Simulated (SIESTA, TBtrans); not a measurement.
# 21 atomic layers of InP(001), P-terminated, between Au(100) leads (relaxed at zero bias, lead layers held): electron transport, part 2 of 3

Aim: how much does the transmission of 21 atomic layers of InP(001), P-terminated, between Au(100) leads (relaxed at zero bias, lead layers held) hang on the level of theory, and what does each level cost? The current runs along the third cell vector; the first and last atoms are layers of the leads.

SIESTA 5.4.2 and TBtrans 5.4.2; PBE, numerical atomic orbitals (DZP), PseudoDojo norm-conserving files converted to PSML; other levels are named step by step (the session's first sound run).

So far. Step 2 (Relaxing the channel): The path lists 8 of the run's 9 geometries; the energy of the last one is missing from the table. From the first geometry to the last the energy changes by -0.491 eV. Step 3 (The electrode): SIESTA lists orbital radii in bohr. The longest on the lead's atoms, 6.13 bohr, is 3.24 Å, so two such orbitals overlap up to 6.49 Å; the nearest atoms of layers two apart are 10.63 Å apart. The projectors of the pseudopotentials let the Hamiltonian reach a little farther than the overlap.

## Step 4: Self-consistent junction, 0 V, case PBE, DZP, periodic

This step: PBE, numerical atomic orbitals (DZP), PseudoDojo norm-conserving files converted to PSML; periodic run of the junction (SIESTA 5.4.2).

System of this step: 21 atomic layers of InP(001), P-terminated, between Au(100) leads as built, then relaxed. The cell holds 47 atoms: 26 Au, 11 P and 10 In. Cell: a = 4.170 Å, b = 4.170 Å, c = 57.897 Å, α = 90.0°, β = 90.0°, γ = 90.0°. Regions: left electrode layer, 8 atoms (8 Au); scattering region, 31 atoms (10 Au, 11 P and 10 In); right electrode layer, 8 atoms (8 Au). The structure's axis is c.

The junction runs as a periodic cell, and its Hamiltonian is saved for the transmission.

Input file DEV.fdf:

```
SystemLabel DEV
NumberOfAtoms 47
NumberOfSpecies 3
%block ChemicalSpeciesLabel
  1 79 Au
  2 15 P
  3 49 In
%endblock ChemicalSpeciesLabel
LatticeConstant 1.0 Ang
%block LatticeVectors
  4.170000 0.000000 0.000000
  0.000000 4.170000 0.000000
  0.000000 0.000000 57.897189
%endblock LatticeVectors
AtomicCoordinatesFormat Ang
%block AtomicCoordinatesAndAtomicSpecies
  0.000000 0.000000 1.042500 1
  2.085000 2.085000 1.042500 1
  2.085000 0.000000 3.127500 1
  0.000000 2.085000 3.127500 1
  0.000000 0.000000 5.212500 1
  2.085000 2.085000 5.212500 1
  2.085000 0.000000 7.297500 1
  0.000000 2.085000 7.297500 1
  0.000000 0.000000 9.293120 1
  2.085000 2.085000 9.288013 1
  2.085000 -0.000000 11.209142 1
  -0.000000 2.085000 11.584479 1
  0.000000 -0.000000 12.929326 2
  2.085000 -0.000000 14.462944 3
  2.085000 2.085000 15.928268 2
  0.000000 2.085000 17.413929 3
  0.000000 0.000000 18.895051 2
  2.085000 -0.000000 20.393785 3
  2.085000 2.085000 21.890342 2
  0.000000 2.085000 23.395671 3
  0.000000 -0.000000 24.897943 2
  2.085000 -0.000000 26.402723 3
  2.085000 2.085000 27.906106 2
  -0.000000 2.085000 29.409549 3
  -0.000000 -0.000000 30.914245 2
  2.085000 0.000000 32.416473 3
  2.085000 2.085000 33.921742 2
  0.000000 2.085000 35.418236 3
  0.000000 0.000000 36.916962 2
  2.085000 0.000000 38.398045 3
  2.085000 2.085000 39.883832 2
  0.000000 2.085000 41.350201 3
  -0.000000 -0.000000 42.886793 2
  2.085000 -0.000000 44.234043 1
  -0.000000 2.085000 44.612021 1
  -0.000000 -0.000000 46.540124 1
  2.085000 2.085000 46.547588 1
  2.085000 -0.000000 48.564306 1
  0.000000 2.085000 48.562191 1
  0.000000 0.000000 50.599689 1
  2.085000 2.085000 50.599689 1
  2.085000 0.000000 52.684689 1
  0.000000 2.085000 52.684689 1
  0.000000 0.000000 54.769689 1
  2.085000 2.085000 54.769689 1
  2.085000 0.000000 56.854689 1
  0.000000 2.085000 56.854689 1
%endblock AtomicCoordinatesAndAtomicSpecies
XC.Functional GGA
XC.Authors PBE
PAO.BasisSize DZP
PAO.EnergyShift 0.01 Ry
PAO.SplitNorm 0.15
Mesh.Cutoff 300 Ry
ElectronicTemperature 300 K
Spin non-polarized
MaxSCFIterations 200
SCF.MustConverge true
SCF.DM.Tolerance 0.0001
SCF.H.Tolerance 0.001 eV
SCF.Mixer.Method Pulay
SCF.Mixer.Weight 0.05
SCF.Mixer.History 10
WriteMullikenPop 1
%block kgrid.MonkhorstPack
  6 0 0 0.0
  0 6 0 0.0
  0 0 2 0.0
%endblock kgrid.MonkhorstPack
%block TS.Elecs
  Left
  Right
%endblock TS.Elecs
%block TS.Elec.Left
  HS ELEC.TSHS
  DM-init bulk
  chemical-potential Left
  semi-inf-direction -A3
  electrode-position 1
  bulk true
  Eta 0.0001 eV
  Out-of-core true
  tbt.Out-of-core false
%endblock TS.Elec.Left
%block TS.Elec.Right
  HS ELEC.TSHS
  DM-init bulk
  chemical-potential Right
  semi-inf-direction +A3
  electrode-position end -1
  bulk true
  Eta 0.0001 eV
  Out-of-core true
  tbt.Out-of-core false
%endblock TS.Elec.Right
%block TS.ChemPots
  Left
  Right
%endblock TS.ChemPots
%block TS.ChemPot.Left
  mu V/2
  contour.eq
    begin
      C-Left
      T-Left
    end
%endblock TS.ChemPot.Left
%block TS.Contour.C-Left
  part circle
  from -130.0 eV + V/2 to -10 kT + V/2
  points 40
  method g-legendre
%endblock TS.Contour.C-Left
%block TS.Contour.T-Left
  part tail
  from prev to inf
  points 10
  method g-fermi
%endblock TS.Contour.T-Left
%block TS.ChemPot.Right
  mu -V/2
  contour.eq
    begin
      C-Right
      T-Right
    end
%endblock TS.ChemPot.Right
%block TS.Contour.C-Right
  part circle
  from -130.0 eV - V/2 to -10 kT - V/2
  points 40
  method g-legendre
%endblock TS.Contour.C-Right
%block TS.Contour.T-Right
  part tail
  from prev to inf
  points 10
  method g-fermi
%endblock TS.Contour.T-Right
TS.Elecs.Neglect.Principal true
TS.Contours.Eq.Pole 2.5 eV
%block TS.Contours.nEq
  neq
%endblock TS.Contours.nEq
%block TS.Contour.nEq.neq
  part line
  from -|V|/2 - 5 kT to |V|/2 + 5 kT
  delta 0.02 eV
  method mid-rule
%endblock TS.Contour.nEq.neq
Diag.ParallelOverK true
SaveElectrostaticPotential true
DM.UseSaveDM true
SolutionMethod diagon
TS.HS.Save true
```

Run with:

```console
$ OMP_NUM_THREADS=1 mpirun -n 4 siesta DEV.fdf > periodic.scf0.out
```

The program printed:

```text
[set-up: chosen lines alone; mixer, timer, moment and ruler lines and repeats of a warning are left out throughout]
                           *  WELCOME TO SIESTA  *
reinit: Reading from file DEV.fdf
reinit: System Label: DEV
Semicore shell(s) with  8 electrons included in the valence for Au
Semicore shell(s) with 10 electrons included in the valence for In
# WARNING: This information might be incomplete!
siesta: System type = bulk
initatomlists: Number of atoms, orbitals, and projectors:     47   817  1028
redata: Spin configuration                          = none
redata: Mesh Cutoff                                 =   300.0000 Ry
redata: Max. number of SCF Iter                     =      200
Total number of electrons:   679.000000
siesta: k-grid: Number of k-points = 46
Attempting to read DM from file... Failed...
InitMesh: MESH = 48 x 48 x 640 = 1474560
InitMesh: Mesh cutoff (required, used) =   300.000   337.712 Ry
[...]
iscf     Eharris(eV)        E_KS(eV)     FreeEng(eV)     dDmax    Ef(eV) dHmax(eV)
   scf:    1   -70497.859123  -106808.519036  -106808.702554  1.709826 -0.539652**********
   scf:    2  3686362.319294  1052801.117350  1052801.073871 31.355605-13.704020**********
   scf:    3  -292992.650752  -106987.861985  -106987.917070 31.506580 -1.845134**********
   scf:    4  -128420.437998  -121225.889430  -121225.940042  5.582805 -2.173475488.868959
   scf:    5  -122970.370998  -122393.256934  -122393.300663  0.419410 -2.275879399.560981
   scf:    6  -125143.781438  -124899.117622  -124899.140332  0.700062 -2.247211 24.065453
   scf:    7  -124925.881878  -124915.902582  -124915.924231  0.147387 -2.301646 20.681816
   scf:    8  -124936.126347  -124930.649083  -124930.671504  0.179781 -2.376377 15.562492
   scf:    9  -124949.963018  -124941.306169  -124941.327625  0.083803 -2.396449 10.321108
   scf:   10  -124977.749898  -124963.273922  -124963.290983  0.313649 -2.488224  5.192926
   scf:   11  -124966.858708  -124965.361701  -124965.378692  0.074707 -2.473254  3.107167
   scf:   12  -124965.495034  -124965.888567  -124965.906389  0.082196 -2.442023  7.426196
   scf:   13  -124966.202919  -124966.061722  -124966.079591  0.015800 -2.457905  6.356473
   scf:   14  -124966.659275  -124966.395395  -124966.412802  0.013063 -2.501092  4.636762
   scf:   15  -124966.862596  -124966.710481  -124966.727201  0.012641 -2.600123  1.637953
   scf:   16  -124966.706339  -124966.742499  -124966.759305  0.010267 -2.677491  0.790312
   scf:   17  -124966.752876  -124966.752113  -124966.768795  0.005515 -2.651880  0.126062
   scf:   18  -124966.751236  -124966.753120  -124966.769721  0.002842 -2.665826  0.424103
   scf:   19  -124966.757008  -124966.755549  -124966.772176  0.001274 -2.660489  0.174642
   scf:   20  -124966.756982  -124966.756363  -124966.772996  0.001051 -2.661384  0.077504
   scf:   21  -124966.757180  -124966.756855  -124966.773508  0.001528 -2.663737  0.018036
   scf:   22  -124966.756937  -124966.756901  -124966.773557  0.000309 -2.665099  0.010544
   scf:   23  -124966.756928  -124966.756917  -124966.773580  0.000263 -2.665606  0.008351
   scf:   24  -124966.756930  -124966.756924  -124966.773585  0.000096 -2.665836  0.006030
   scf:   25  -124966.756936  -124966.756930  -124966.773592  0.000174 -2.665966  0.005213
   scf:   26  -124966.756949  -124966.756940  -124966.773601  0.000244 -2.666354  0.004051
   scf:   27  -124966.756947  -124966.756943  -124966.773604  0.000116 -2.666544  0.003365
   scf:   28  -124966.756951  -124966.756947  -124966.773608  0.000241 -2.666764  0.003387
   scf:   29  -124966.756951  -124966.756949  -124966.773609  0.000103 -2.666780  0.001658
   scf:   30  -124966.756950  -124966.756950  -124966.773609  0.000055 -2.666826  0.001204
   scf:   31  -124966.756951  -124966.756950  -124966.773609  0.000025 -2.666843  0.000638
SCF Convergence by DM+H criterion
max |DM_out - DM_in|         :     0.0000247747
max |H_out - H_in|      (eV) :     0.0006376199
SCF cycle converged after 31 iterations
[...]
siesta: E_KS(eV) =          -124966.7570
[...]
Max    0.445801    constrained
[...]
siesta: Final energy (eV):
siesta:  Band Struct. =  -19308.317753
siesta:       Kinetic =   42161.344292
siesta:       Hartree =  816664.837405
siesta:         Edftu =       0.000000
siesta:       Eso     =       0.000000
siesta:    Ext. field =       0.000000
siesta:         Exch. =  -23016.506648
siesta:         Corr. =   -1465.825135
siesta:     Bulk bias =       0.000000
siesta:   Exch.-corr. =  -24482.331783
siesta:  Ion-electron =-1677768.649890
siesta:       Ion-ion =  718458.043026
siesta:       Ekinion =       0.000000
siesta: D3 dispersion =       0.000000
siesta:         Total = -124966.756950
siesta:         Fermi =      -2.666843
[...]
WARNING: BASIS_ENTHALPY and BASIS_HARRIS_ENTHALPY files are deprecated. They will be removed in future releases.
[...]
Job completed
Job completed
```

Elapsed: 14 min, on 4 MPI ranks of Arm Neoverse V1, shared host; peak memory 1.9 GiB.

Numbers from this step:

```yaml
free_energy: -124966.7736 eV
fermi_energy: -2.667 eV
orbitals: 817
lead_step: -0.03980 eV
```

This run is periodic; the leads' self-energies come in only at the next step. Counted from each run's Fermi level, the end layer's on-site energies lie 0.040 eV from those of the bulk electrode, a small step on average.

## Step 5: Transmission at zero bias, case PBE, DZP, periodic

This step: PBE, numerical atomic orbitals (DZP), PseudoDojo norm-conserving files converted to PSML; Hamiltonian of the periodic cell between leads' self-energies (TBtrans 5.4.2).

With the Hamiltonian fixed, the transmission follows on an energy grid along the real axis; no further self-consistency is needed.

Input file TBT.fdf:

```
TS.Voltage 0 eV
TBT.HS DEV.TSHS
%block TBT.k
  8 0 0 0.0
  0 8 0 0.0
  0 0 1 0.0
%endblock TBT.k
%block TBT.Contour.line
  from -1.02 eV to 1.02 eV
  delta 0.04 eV
  method mid-rule
%endblock TBT.Contour.line
TBT.T.Bulk true
TBT.DOS.Gf true
TBT.T.Eig 3
TBT.Elecs.Eta 0.0001 eV
%include DEV.fdf
```

Run with:

```console
$ OMP_NUM_THREADS=1 mpirun -n 4 tbtrans TBT.fdf > periodic.tbt0.out
```

The program printed:

```text
[set-up: chosen lines alone; mixer, timer, moment and ruler lines and repeats of a warning are left out throughout]
                           *  WELCOME TO TBtrans  *
reinit: Reading from file TBT.fdf
reinit: System Label: DEV
tbt: Number of transport k-points = 34
tbt: Electronic temperature (reference)             =  300.0000 K
tbt: No applied bias
tbt:           >> Electrodes <<
tbt: >> Left
tbt:   Chemical shift                               =    0.000000 eV
tbt:   Electronic temperature                       =  300.000000 K
tbt:   Electrode self-energy imaginary Eta          =  0.1000E-03 eV
tbt: >> Right
tbt:   Chemical shift                               =    0.000000 eV
tbt:   Electronic temperature                       =  300.000000 K
tbt:   Electrode self-energy imaginary Eta          =  0.1000E-03 eV
ts:              >> TBtrans contour <<
 Left principal cell is perfect!
 Right principal cell is perfect!
Region (31): [A]-device
  [ 9 -- 39 ]
  [ 1 -- 8 ]
  [ 9 -- 14 ]
  [ 40 -- 47 ]
  [ 33 -- 39 ]
Region (6): [TRI] device region
tbt: [memory] sum of electrode and sparse: 14.263 MB
tbt: Estimated file size of DEV.TBT.nc: 5.453 MB
[...]
Currents (ensure entire Fermi function window):
Left -> Right, V [V] / I [A]:  0.00000     V /  0.00000     A
Left -> Right, V [V] / P [W]:  0.00000     V /  0.00000     W
```

Wall time 2.9 min (4 MPI ranks); peak memory 0.24 GiB.

Numbers from this step:

```yaml
transmission_at_the_fermi_level: 0.003729
open_channels_of_the_lead: 1.827
conductance: 0.003786 G₀
conductance_per_area: 1.69e12 S/m²
```

One spin. Table of transmission by energy, zero at the Fermi level:

energy (eV), transmission and a bar:
```
   -1.000      0.076 ##############
   -0.920      0.010 #
   -0.800      0.011 #
   -0.720      0.010 #
   -0.600      0.009 #
   -0.520      0.008 #
   -0.440      0.007 #
   -0.320      0.006 
   -0.240      0.005 
   -0.160      0.004 
   -0.040      0.004 
    0.000      0.004 
    0.040      0.004 
    0.160      0.005 
    0.240      0.006 
    0.320      0.008 #
    0.440      0.014 ##
    0.520      0.017 ###
    0.600      0.016 ##
    0.720      0.015 ##
    0.800      0.019 ###
    0.920      0.101 ###################
    1.000      0.153 ##############################
```

At the mean Fermi level; k in fractions of b1, b2. Transmission by k:

| k1 | k2 | weight | t |
| --- | --- | --- | --- |
| -0.375 | 0 | 0.03125 | 3.30e-4 |
| -0.25 | 0 | 0.03125 | 2.42e-4 |
| -0.125 | 0 | 0.03125 | 3.11e-4 |
| 0 | 0 | 0.01562 | 0.2338 |
| 0.5 | 0 | 0.01562 | 6.07e-4 |
| -0.375 | 0.125 | 0.03125 | 1.64e-6 |
| -0.25 | 0.125 | 0.03125 | 4.59e-6 |
| -0.125 | 0.125 | 0.03125 | 3.39e-5 |
| 0 | 0.125 | 0.03125 | 3.11e-4 |
| 0.125 | 0.125 | 0.03125 | 3.39e-5 |
| 0.25 | 0.125 | 0.03125 | 4.59e-6 |
| 0.375 | 0.125 | 0.03125 | 1.64e-6 |
| 0.5 | 0.125 | 0.03125 | 8.22e-7 |
| -0.375 | 0.25 | 0.03125 | 2.22e-9 |
| -0.25 | 0.25 | 0.03125 | 1.81e-8 |
| -0.125 | 0.25 | 0.03125 | 4.85e-6 |
| 0 | 0.25 | 0.03125 | 2.37e-4 |
| 0.125 | 0.25 | 0.03125 | 4.85e-6 |
| 0.25 | 0.25 | 0.03125 | 1.81e-8 |
| 0.375 | 0.25 | 0.03125 | 2.22e-9 |
| 0.5 | 0.25 | 0.03125 | 2.48e-9 |
| -0.375 | 0.375 | 0.03125 | 1.14e-7 |
| -0.25 | 0.375 | 0.03125 | 2.36e-9 |
| -0.125 | 0.375 | 0.03125 | 1.61e-6 |
| 0 | 0.375 | 0.03125 | 3.58e-4 |
| 0.125 | 0.375 | 0.03125 | 1.61e-6 |
| 0.25 | 0.375 | 0.03125 | 2.36e-9 |
| 0.375 | 0.375 | 0.03125 | 1.14e-7 |
| 0.5 | 0.375 | 0.03125 | 3.07e-8 |
| -0.375 | 0.5 | 0.03125 | 2.98e-8 |
| -0.25 | 0.5 | 0.03125 | 2.07e-9 |
| -0.125 | 0.5 | 0.03125 | 5.44e-7 |
| 0 | 0.5 | 0.01562 | 4.89e-4 |
| 0.5 | 0.5 | 0.01562 | 2.53e-16 |

Mulliken DOS an atom, one spin over height of the atomic layer and energy from the Fermi level.

Ten even steps from '0' (0.00 states/eV) to '9' (0.46 states/eV), each cell a mean:
```
22221111111111111111122332
32221100000000000001122223
32221000000000000000122233
32221000000000000000122233
33221000000000000000122233
22221000000000000000122222
22211000000000000000112222
22211000000000000000112223
22211000000000000000012223
22210000000000000000012222
23310000000000000000013222
33511000000000000000014322
33411000000000000000114332
23411000000000000000114333
34411000000000000000125997
33311000000000000000114454
33311000000000000000113333
22311000000000000000113322
22311000000000000000113222
23311000000000000000113322
23311000000000000000113322
35724141414141414141427533
```
Columns: height of the atomic layer (Å) from 9.29 to 48.6 (not evenly spaced); rows upwards: energy from the Fermi level (eV) from -1 to 1.

One spin. Open channels of the lead against energy, zero at the Fermi level:

| energy (eV) | open channels of the lead |
| --- | --- |
| -1.000 | 1.58 |
| -0.920 | 1.58 |
| -0.880 | 1.58 |
| -0.800 | 1.70 |
| -0.720 | 1.70 |
| -0.640 | 1.76 |
| -0.600 | 1.76 |
| -0.520 | 1.76 |
| -0.440 | 1.76 |
| -0.360 | 1.76 |
| -0.320 | 1.70 |
| -0.240 | 1.70 |
| -0.160 | 1.83 |
| -0.120 | 1.83 |
| -0.040 | 1.83 |
| 0.000 | 1.83 |
| 0.040 | 1.83 |
| 0.120 | 1.83 |
| 0.160 | 2.01 |
| 0.240 | 2.01 |
| 0.320 | 2.01 |
| 0.360 | 2.01 |
| 0.440 | 2.01 |
| 0.520 | 2.01 |
| 0.600 | 2.01 |
| 0.640 | 1.89 |
| 0.720 | 2.01 |
| 0.800 | 2.14 |
| 0.880 | 2.14 |
| 0.920 | 2.14 |
| 1.000 | 1.89 |

One spin; device region. Table of density of states, device by energy, zero at the Fermi level; read off at these points:

energy (eV), density of states, device (states/eV) and a bar from the least value:
```
   -1.000       8.39 ##############################
   -0.920       2.41 ###
   -0.800       2.07 #
   -0.720       1.95 
   -0.600       2.06 #
   -0.520       2.18 ##
   -0.440       2.20 ##
   -0.360       7.69 ###########################
   -0.320       2.16 #
   -0.240       2.38 ##
   -0.160       2.24 ##
   -0.040       2.38 ##
    0.000       2.12 #
    0.040       2.01 #
    0.160       1.87 
    0.240       1.86 
    0.320       1.85 
    0.440       1.88 
    0.520       1.95 
    0.600       2.18 ##
    0.720       2.23 ##
    0.800       2.26 ##
    0.920       2.82 ####
    0.960       3.39 #######
    1.000       2.60 ###
```

Eigenchannel transmission against energy, zero at the Fermi level:

| energy (eV) | channel 1 | channel 2 |
| --- | --- | --- |
| -1.000 | 0.0756 | 3.3e-5 |
| -0.960 | 0.0314 | 2.7e-5 |
| -0.880 | 0.00926 | 1.8e-5 |
| -0.840 | 0.0101 | 1.6e-5 |
| -0.800 | 0.0106 | 1.4e-5 |
| -0.720 | 0.00987 | 1.1e-5 |
| -0.680 | 0.00943 | 1.0e-5 |
| -0.640 | 0.00906 | 9.3e-6 |
| -0.560 | 0.00832 | 8.2e-6 |
| -0.520 | 0.00790 | 7.8e-6 |
| -0.440 | 0.00700 | 7.4e-6 |
| -0.400 | 0.00651 | 7.3e-6 |
| -0.360 | 0.00605 | 7.3e-6 |
| -0.280 | 0.00512 | 7.7e-6 |
| -0.240 | 0.00474 | 8.1e-6 |
| -0.200 | 0.00442 | 8.6e-6 |
| -0.120 | 0.00395 | 1.0e-5 |
| -0.080 | 0.00381 | 1.1e-5 |
| -0.040 | 0.00373 | 1.2e-5 |
| 0.000 | 0.00372 | 1.4e-5 |
| 0.040 | 0.00377 | 1.6e-5 |
| 0.080 | 0.00391 | 1.9e-5 |
| 0.120 | 0.00414 | 2.3e-5 |
| 0.200 | 0.00502 | 3.6e-5 |
| 0.240 | 0.00573 | 4.6e-5 |
| 0.280 | 0.00672 | 6.1e-5 |
| 0.360 | 0.00982 | 9.4e-5 |
| 0.400 | 0.0120 | 1.1e-4 |
| 0.440 | 0.0142 | 1.4e-4 |
| 0.520 | 0.0165 | 2.2e-4 |
| 0.560 | 0.0160 | 2.9e-4 |
| 0.640 | 0.0146 | 5.2e-4 |
| 0.680 | 0.0142 | 7.2e-4 |
| 0.720 | 0.0142 | 0.00105 |
| 0.800 | 0.0169 | 0.00262 |
| 0.840 | 0.0223 | 0.00466 |
| 0.880 | 0.0397 | 0.00857 |
| 0.960 | 0.112 | 0.0273 |
| 1.000 | 0.116 | 0.0369 |

The conductance is 0.00379 G0. At the Fermi level one eigenchannel carries it, with T = 0.0037 (means over the transverse mesh). A single transverse k-point gives 98 % of T at the Fermi level, so the value hangs on the mesh. By hand: With G0 = 2e²/h = 77.48 µS, G = 0.00379 × 77.48 µS = 0.293 µS, a resistance of 3.41 MΩ a cell. Per area that is a resistance of 0.593 Ω µm². The largest transmission lies at normal incidence, 0.23.

## Step 6: Self-consistent junction, 0 V, case basis SZP

This step: PBE, numerical atomic orbitals (SZP), PseudoDojo norm-conserving files converted to PSML; periodic run of the junction (SIESTA 5.4.2).

Changed here: basis SZP. A smaller basis is cheaper as a rule and a larger one more complete; the conductance shows what that is worth. The electrode was run again at this level first.

Changes to DEV.fdf since step 4:

```diff
@@ -66,3 +66,3 @@
 XC.Authors PBE
-PAO.BasisSize DZP
+PAO.BasisSize SZP
 PAO.EnergyShift 0.01 Ry
```

Run with:

```console
$ OMP_NUM_THREADS=1 mpirun -n 4 siesta DEV.fdf > szp.scf0.out
```

The program printed:

```text
[...]
initatomlists: Number of atoms, orbitals, and projectors:     47   577  1028
siesta: k-grid: Number of k-points = 46
Attempting to read DM from file... Failed...
InitMesh: MESH = 48 x 48 x 640 = 1474560
[...]
iscf     Eharris(eV)        E_KS(eV)     FreeEng(eV)     dDmax    Ef(eV) dHmax(eV)
[...]
scf:   44  -124951.168413  -124951.168412  -124951.186697  0.000072 -2.691074  0.001624
   scf:   45  -124951.168411  -124951.168412  -124951.186698  0.000019 -2.691074  0.001448
   scf:   46  -124951.168411  -124951.168411  -124951.186698  0.000039 -2.691102  0.001006
   scf:   47  -124951.168410  -124951.168411  -124951.186698  0.000021 -2.691094  0.000650
[...]
SCF Convergence by DM+H criterion
max |DM_out - DM_in|         :     0.0000208915
max |H_out - H_in|      (eV) :     0.0006496158
SCF cycle converged after 47 iterations
siesta:         Total = -124951.168411
siesta:         Fermi =      -2.691094
Job completed
```

It took 8.7 min on 4 MPI ranks; peak memory 1.6 GiB.

Numbers from this step:

| Property | Result |
| --- | --- |
| free energy | -124951.1867 eV |
| Fermi energy | -2.691 eV |
| orbitals | 577 |
| lead step | -0.03365 eV |

Counted from each run's Fermi level, the end layer's on-site energies lie 0.034 eV from those of the bulk electrode, a small step on average. The largest force on an atom between the electrode layers is 0.66 eV/Å.

[end of part 2 of 3]

[Logs are printed without paths, hosts, clocks, repeated set-up lines and the standing remarks that a program may print on its own settings, such as how far it seeks lower states.]

[Hosts, paths, dates, database ids (printed as entryN), source tags and the programs' standing remarks are cut or masked in the printed files.]

[The hand estimate by Mott's formula is printed only where it lies within 25 % of the full integral.]
